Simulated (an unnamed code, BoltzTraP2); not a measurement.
**NaLiCl2 (invented, CuAu-ordered zincblende type): deformation potentials from strained cells**

Wanted: volume and shear deformation potentials of NaLiCl2 (invented, CuAu-ordered zincblende type), with elastic constants from the same runs. The cell was relaxed beforehand at this level; its volume lies 0.9 % over that of the starting entry.

Main program and level: unnamed code; DFT PBE, scalar-relativistic, plane waves, PAW.

## (1) Set-up

Symmetry: P-4m2, No. 115, tetragonal system. The conventional cell has a = 4.127 Å, b = 4.127 Å, c = 5.977 Å, α = 90.00°, β = 90.00°, γ = 90.00°. Nearest to Li lie 4 Cl at 2.43 Å. Nearest to Na lie 4 Cl at 2.68 Å. Nearest to Cl lie 2 Li at 2.43 Å and 2 Na at 2.68 Å. Farther neighbours and most contacts between anions are not listed.

As a file:

```cif
data_structure
_symmetry_space_group_name_H-M 'P-4m2'
_symmetry_Int_Tables_number 115
_cell_length_a 4.1270
_cell_length_b 4.1270
_cell_length_c 5.9772
_cell_angle_alpha 90.000
_cell_angle_beta 90.000
_cell_angle_gamma 90.000
_cell_volume 101.80
loop_
_atom_site_label
_atom_site_type_symbol
_atom_site_symmetry_multiplicity
_atom_site_Wyckoff_symbol
_atom_site_fract_x
_atom_site_fract_y
_atom_site_fract_z
_atom_site_occupancy
Li1 Li 1 a 0.00000 0.00000 0.00000 1
Na1 Na 1 c 0.50000 0.50000 0.50000 1
Cl1 Cl 2 g 0.00000 0.50000 0.21442 1
```

## (2) Tight relaxation

The runs that follow take small differences, which need a base closer to rest than an ordinary relaxation gives.

The input, input.yaml:

```yaml
crystal:
  lattice:
    - [4.1269816698, 0.0, 0.0]
    - [0.0, 4.1269816698, 0.0]
    - [0.0, 0.0, 5.9772024304]
  atoms:
    - { symbol: Li, position: [0.0, 0.0, 0.0] }
    - { symbol: Na, position: [0.5, 0.5, 0.5] }
    - { symbol: Cl, position: [0.0, 0.5, 0.2144157955] }
    - { symbol: Cl, position: [0.5, 0.0, 0.7855842045] }
kpoints:
  mp_grid: { grid: [6, 6, 4] }
hamiltonian:
  xc: pbe
scf:
  occupations: { method: fixed }
output:
  forces: true
  stress: true
  eigenvalues: true
relax:
  adjacent_minimum: "off"
  f_tol: 0.001
  max_steps: 60
  cell: { stress_tol: 0.01 }
```

Command:

```
$ dft run input.yaml --threads 2 --pin off --max-ram 5120MiB --backend cpu --events-out ev --progress --plain --runs-dir out
```

Numbers of over 12 decimals in the logs are rounded to 6 here.

What it wrote:

```text
Engine: dft, aarch64-unknown-linux-gnu
Pseudopotentials: kind: paw
Pseudopotential: Li, paw, valence charge 3, recommended cutoff 420 eV (normal), Li.paw
Pseudopotential: Na, paw, valence charge 9, recommended cutoff 420 eV (normal), Na.paw
Pseudopotential: Cl, paw, valence charge 7, recommended cutoff 420 eV (normal), Cl.paw
Functional definition: PBE
  parameter kappa = 0.804
[...]
F+E_penalty+E_count = -3857.24510453 eV   max|allowed force component| = 9.923e-5 eV/Å   (the final SCF, on the basis selected at the relaxed cell)
  cell:  # Å, volume = 101.5995 Å³
    - [4.123931, 0.0, 0]
    - [0.0, 4.123931, 0.0]
    - [0, 0.0, 5.974048]
  atoms:
    - { symbol: Li, position: [0, 0.0, 0] }
    - { symbol: Na, position: [0.5, 0.5, 0.5] }
    - { symbol: Cl, position: [0, 0.5, 0.214329] }
    - { symbol: Cl, position: [0.5, 0.0, 0.785671] }
[key lines of the parts left out:]
SCF converged after 5 iterations
Free energy (F): -3857.245105 eV
Fermi energy:    -0.697890 eV
P = ⅓ Tr σ = 0.0002 GPa (0.002 kbar)
```

Elapsed: 9.1 s, on 2 threads of Arm Neoverse V2, shared host; peak memory 0.39 GiB.

Little changed from the start: no atom moved by 0.005 Å and no cell edge by 0.1 %.

This step gave:

| Item | Value |
| --- | --- |
| free energy | -3857.2451 eV |
| pressure | 2.46e-4 GPa |
| energy per atom | -964.3113 eV |
| volume per atom | 25.40 Å³ |
| VBM k | 0, 0, 0 |
| CBM k | 0, 0, 0 |
| gap on the ground-state mesh | 5.148 eV |
| direct gap on the ground-state mesh | 5.148 eV |

## (3) Effective masses

Central differences along 13 directions give the curvature at each extremum. Two step lengths are used, which the caption names.

The input, input.yaml:

```yaml
crystal:
  lattice:
    - [4.123931453, 0.0, 0.0]
    - [0.0, 4.123931453, 0.0]
    - [0.0, 0.0, 5.9740480777]
  atoms:
    - { symbol: Li, position: [0.0, 0.0, 0.0] }
    - { symbol: Na, position: [0.5, 0.5, 0.5] }
    - { symbol: Cl, position: [0.0, 0.5, 0.2143288589] }
    - { symbol: Cl, position: [0.5, 0.0, 0.7856711411] }
kpoints:
  mp_grid: { grid: [6, 6, 4] }
hamiltonian:
  xc: pbe
scf:
  occupations: { method: gaussian, width: 0.01 }
  n_extra_bands: 10
output:
  eigenvalues: true
  eigenstates:
    kpoints:
      - [0.0, 0.0, 0.0]
      - [0.005250753, 0.0, 0.0]
      - [0.0, 0.005250753, 0.0]
      - [0.0, 0.0, 0.007606394]
      - [0.003712843, 0.003712843, 0.0]
      - [0.003712843, -0.003712843, 0.0]
      - [0.003712843, 0.0, 0.005378533]
      - [0.003712843, 0.0, -0.005378533]
      [... 98 more points cut here ...]
checkpoint:
  read: start.run
  write: ck
  compress: false
  write_wavefunctions: false
  write_every: 100000
```

What it wrote:

```text
Warning: checkpoint.read: basis.xc_grid differs: saved 2, current 1 (points along each axis for each point of the dense box; where the key is left out runs that use forces, runs that use the stress, dielectric runs by a finite field, finite-displacement phonons, runs of phonons.displacement_patterns under a GGA or a meta-GGA, phonons by method: dfpt, dielectric runs by the response, runs on support functions, runs on [...]
[...]
--- Band table (eV; the first three rows and the last of 30) ---
  k-point 0: bands = [... 9 lower, -1.3499, -0.7951, -0.6979, -0.6979, 4.4507, 6.0407, 8.5588, 9.8793, ... 6 higher]
  k-point 1: bands = [... 9 lower, -1.3187, -1.0362, -0.7368, -0.7368, 4.9374, 6.2096, 8.7351, 9.3235, ... 6 higher]
  k-point 2: bands = [... 9 lower, -1.2829, -1.2829, -0.7803, -0.7803, 5.6294, 6.3084, 8.4980, 9.2410, ... 6 higher]
  k-point 29: bands = [... 9 lower, -1.6805, -1.3582, -1.3582, -1.3404, 7.1761, 7.1761, 8.6274, 9.4214, ... 6 higher]
[key lines of the parts left out:]
SCF converged after 2 iterations
Free energy (F): -3857.245089 eV
Fermi energy:    1.876396 eV
```

Wall time 9 s (2 threads); peak memory 0.37 GiB; 18 s of CPU time.

Numbers from this step:

```
gap                                 : 5.149 eV
gap on the ground-state mesh        : 5.149 eV
direct gap on the ground-state mesh : 5.149 eV
least direct gap at the extrema     : 5.149 eV
```

Principal masses from central differences at 0.008 and 0.03 1/Å; none where several bands meet, where no mass tensor could be fitted or where the gap at the point is too small for a parabola. Band extrema:

```csv
band,point,k1,k2,k3,valleys in the zone,degeneracy,E - E_VBM (eV),direct gap there (eV),m1 (m_e),m2 (m_e),m3 (m_e),DOS mass of one valley (m_e),conductivity mass (m_e),non-parabolicity (1/eV)
conduction,Γ,0,0,0,1,1,5.149,5.149,0.487,0.508,0.508,0.501,0.501,-
valence,Γ,0,0,0,1,2,0,5.149,-,-,-,-,-,-
```

The refined gap is 5.149 eV, within a few meV of the value on the ground-state mesh.

## (4) Strained cell: uniform, +0.5 %

Uniform scaling of the cell gives the volume potentials and the stiffness against it.

The cell differs from the one that the last finished run ended in (a 4.124 → 4.145 Å, b 4.124 → 4.145 Å, c 5.974 → 6.004 Å).

The input, input.yaml:

```yaml
crystal:
  lattice:
    - [4.1445511103, 0.0, 0.0]
    - [0.0, 4.1445511103, 0.0]
    - [0.0, 0.0, 6.0039183181]
  atoms:
    - { symbol: Li, position: [0.0, 0.0, 0.0] }
    - { symbol: Na, position: [0.5, 0.5, 0.5] }
    - { symbol: Cl, position: [0.0, 0.5, 0.2143288589] }
    - { symbol: Cl, position: [0.5, 0.0, 0.7856711411] }
kpoints:
  mp_grid: { grid: [4, 4, 4] }
hamiltonian:
  xc: pbe
scf:
  occupations: { method: gaussian, width: 0.01 }
  n_extra_bands: 8
output:
  forces: true
  stress: true
  eigenvalues: true
  eigenstates: { kpoints: [[0.0, 0.0, 0.0], [0.0, 0.0, 0.0]] }
  write_potential: true
  volumetric_format: npy
relax:
  adjacent_minimum: "off"
  f_tol: 0.002
  max_steps: 30
```

What it wrote:

```text
[...]
--- Relaxed structure (2 steps of the walk, 2 accepted, 0 SCFs on fresh bases) ---
  F+E_penalty+E_count = -3857.24329938 eV   max|allowed force component| = 8.545e-4 eV/Å
  atoms:
    - { symbol: Li, position: [0, 0.0, 0.0] }
    - { symbol: Na, position: [0.500000, 0.500000, 0.500000] }
    - { symbol: Cl, position: [0, 0.500000, 0.214556] }
    - { symbol: Cl, position: [0.500000, 0.0, 0.785444] }
[key lines of the parts left out:]
SCF converged after 4 iterations
Free energy (F): -3857.243299 eV
Fermi energy:    1.771449 eV
P = ⅓ Tr σ = -0.2892 GPa (-2.892 kbar)
```

Elapsed: 3.6 s, on 2 threads; peak memory 0.37 GiB; 6.9 s of CPU time.

Hardly anything moved in the relaxation; the energy changed by under 0.2 meV an atom.

A gap read on the k-mesh alone can miss the band edges.

From the run's Fermi level; bands 1 to 13 are filled. Levels at the listed points:

```csv
k1,k2,k3,band 11 (eV),band 12 (eV),band 13 (eV),band 14 (eV),band 15 (eV),band 16 (eV)
0,0,0,-2.651,-2.555,-2.555,2.555,4.18,6.681
0,0,0,-2.651,-2.555,-2.555,2.555,4.18,6.681
```

The pressure is -0.29 GPa.

## (5) Strained cell: uniform, -0.5 %

The same strain reversed: the difference of the two runs gives the linear term.

The cell differs from the one that the last finished run ended in (a 4.145 → 4.103 Å, b 4.145 → 4.103 Å, c 6.004 → 5.944 Å).

Edit input.yaml of step 4 so:

```diff
@@ -2,5 +2,5 @@
   lattice:
-    - [4.1445511103, 0.0, 0.0]
-    - [0.0, 4.1445511103, 0.0]
-    - [0.0, 0.0, 6.0039183181]
+    - [4.1033117957, 0.0, 0.0]
+    - [0.0, 4.1033117957, 0.0]
+    - [0.0, 0.0, 5.9441778373]
   atoms:
```

What it wrote:

```text
[...]
Crystal: 4 atoms, lattice volume = 100.083 Å³
Basis set: ecut = 420 eV, 1939 PW (Γ), exchange–correlation on 60×60×80 points (8 copies of the dense FFT grid, shifted against one another)
Bands: 21, of which v1, the nominal top of the filled ones, is band 13 counted from 1 (12 counted from 0)
Symmetry: 8 space group operations
[...]
k-point 17: bands = [... 9 lower, -1.6158, -1.2863, -1.2863, -1.2653, 7.2819, 7.2819, 8.7448, 9.6021, ... 4 higher]
--- Relaxed structure (2 steps of the walk, 2 accepted, 0 SCFs on fresh bases) ---
  F+E_penalty+E_count = -3857.24320468 eV   max|allowed force component| = 1.318e-3 eV/Å
  atoms:
    - { symbol: Li, position: [0, 0.0, 0.0] }
    - { symbol: Na, position: [0.5, 0.5, 0.5] }
    - { symbol: Cl, position: [0, 0.5, 0.214088] }
    - { symbol: Cl, position: [0.5, 0.0, 0.785912] }
[key lines of the parts left out:]
SCF converged after 4 iterations
Free energy (F): -3857.243205 eV
Fermi energy:    1.984292 eV
P = ⅓ Tr σ = 0.3158 GPa (3.158 kbar)
```

The job ended after 3.3 s (2 threads; peak memory 0.36 GiB; 6.3 s of CPU time).

Hardly anything moved in the relaxation; the energy changed by under 0.2 meV an atom.

From the run's Fermi level; bands 1 to 13 are filled. Levels at the listed points:

```csv
k1,k2,k3,band 11 (eV),band 12 (eV),band 13 (eV),band 14 (eV),band 15 (eV),band 16 (eV)
0,0,0,-2.692,-2.593,-2.593,2.593,4.147,6.682
0,0,0,-2.692,-2.593,-2.593,2.593,4.147,6.682
```

The pressure is 0.32 GPa.

## (6) Strained cell: along x, +0.5 %

A stretch along x gives the potentials and stresses for that axis.

The cell differs from the one that the last finished run ended in (a 4.103 → 4.145 Å, b 4.103 → 4.124 Å, c 5.944 → 5.974 Å).

Edit input.yaml of step 5 so:

```diff
@@ -2,5 +2,5 @@
   lattice:
-    - [4.1033117957, 0.0, 0.0]
-    - [0.0, 4.1033117957, 0.0]
-    - [0.0, 0.0, 5.9441778373]
+    - [4.1445511103, 0.0, 0.0]
+    - [0.0, 4.123931453, 0.0]
+    - [0.0, 0.0, 5.9740480777]
   atoms:
```

What it wrote:

```text
[...]
Crystal: 4 atoms, lattice volume = 102.108 Å³
Basis set: ecut = 420 eV, 1963 PW (Γ), exchange–correlation on 60×60×80 points (8 copies of the dense FFT grid, shifted against one another)
Bands: 21, of which v1, the nominal top of the filled ones, is band 13 counted from 1 (12 counted from 0)
Symmetry: 4 space group operations
[...]
k-point 26: bands = [... 9 lower, -1.6993, -1.3843, -1.3780, -1.3630, 7.1462, 7.1468, 8.5874, 9.3583, ... 4 higher]
--- Relaxed structure (3 steps of the walk, 3 accepted, 0 SCFs on fresh bases) ---
  F+E_penalty+E_count = -3857.24446479 eV   max|allowed force component| = 1.544e-3 eV/Å
  atoms:
    - { symbol: Li, position: [0.0, 0.0, -0.000433907] }
    - { symbol: Na, position: [0.5, 0.5, 0.499507] }
    - { symbol: Cl, position: [0.0, 0.5, 0.214785] }
    - { symbol: Cl, position: [0.5, 0.0, 0.786142] }
[key lines of the parts left out:]
SCF converged after 4 iterations
Free energy (F): -3857.244465 eV
Fermi energy:    1.845118 eV
P = ⅓ Tr σ = -0.0953 GPa (-0.953 kbar)
```

Elapsed: 6.6 s, on 2 threads; peak memory 0.39 GiB.

Hardly anything moved in the relaxation; the energy changed by under 0.2 meV an atom.

From the run's Fermi level; bands 1 to 13 are filled. Levels at the listed points:

```csv
k1,k2,k3,band 11 (eV),band 12 (eV),band 13 (eV),band 14 (eV),band 15 (eV),band 16 (eV)
0,0,0,-2.667,-2.581,-2.564,2.564,4.165,6.671
0,0,0,-2.667,-2.581,-2.564,2.564,4.165,6.671
```

## (7) Strained cell: along x, -0.5 %

The opposite sign, so that central differences cancel the even orders.

The cell differs from the one that the last finished run ended in (a 4.145 → 4.103 Å).

Edit input.yaml of step 6 so:

```diff
@@ -2,3 +2,3 @@
   lattice:
-    - [4.1445511103, 0.0, 0.0]
+    - [4.1033117957, 0.0, 0.0]
     - [0.0, 4.123931453, 0.0]
```

What it wrote:

```text
[...]
Crystal: 4 atoms, lattice volume = 101.092 Å³
Basis set: ecut = 420 eV, 1939 PW (Γ), exchange–correlation on 60×60×80 points (8 copies of the dense FFT grid, shifted against one another)
Bands: 21, of which v1, the nominal top of the filled ones, is band 13 counted from 1 (12 counted from 0)
Symmetry: 4 space group operations
[...]
k-point 26: bands = [... 9 lower, -1.6602, -1.3374, -1.3312, -1.3165, 7.2059, 7.2062, 8.6671, 9.4843, ... 4 higher]
--- Relaxed structure (3 steps of the walk, 3 accepted, 0 SCFs on fresh bases) ---
  F+E_penalty+E_count = -3857.24443552 eV   max|allowed force component| = 1.548e-3 eV/Å
  atoms:
    - { symbol: Li, position: [0, 0, 0.00044797] }
    - { symbol: Na, position: [0.500000, 0.5, 0.500494] }
    - { symbol: Cl, position: [0, 0.5, 0.213832] }
    - { symbol: Cl, position: [0.500000, 0, 0.785226] }
[key lines of the parts left out:]
SCF converged after 4 iterations
Free energy (F): -3857.244436 eV
Fermi energy:    1.916930 eV
P = ⅓ Tr σ = 0.1025 GPa (1.025 kbar)
```

Elapsed: 6.5 s, on 2 threads; peak memory 0.39 GiB.

Hardly anything moved in the relaxation; the energy changed by under 0.2 meV an atom.

From the run's Fermi level; bands 1 to 13 are filled. Levels at the listed points:

```csv
k1,k2,k3,band 11 (eV),band 12 (eV),band 13 (eV),band 14 (eV),band 15 (eV),band 16 (eV)
0,0,0,-2.685,-2.592,-2.575,2.575,4.154,6.686
0,0,0,-2.685,-2.592,-2.575,2.575,4.154,6.686
```

(Part 1 of 2 ends here.)

[Launcher and loader lines and one remark on files are left out of these logs.]

[Logs are printed without paths, hosts, clocks, repeated set-up lines and the standing remarks that a program may print on its own settings, such as how far it seeks lower states.]

[Hosts, paths, dates, database ids (printed as entryN), source tags and the programs' standing remarks are cut or masked in the printed files.]
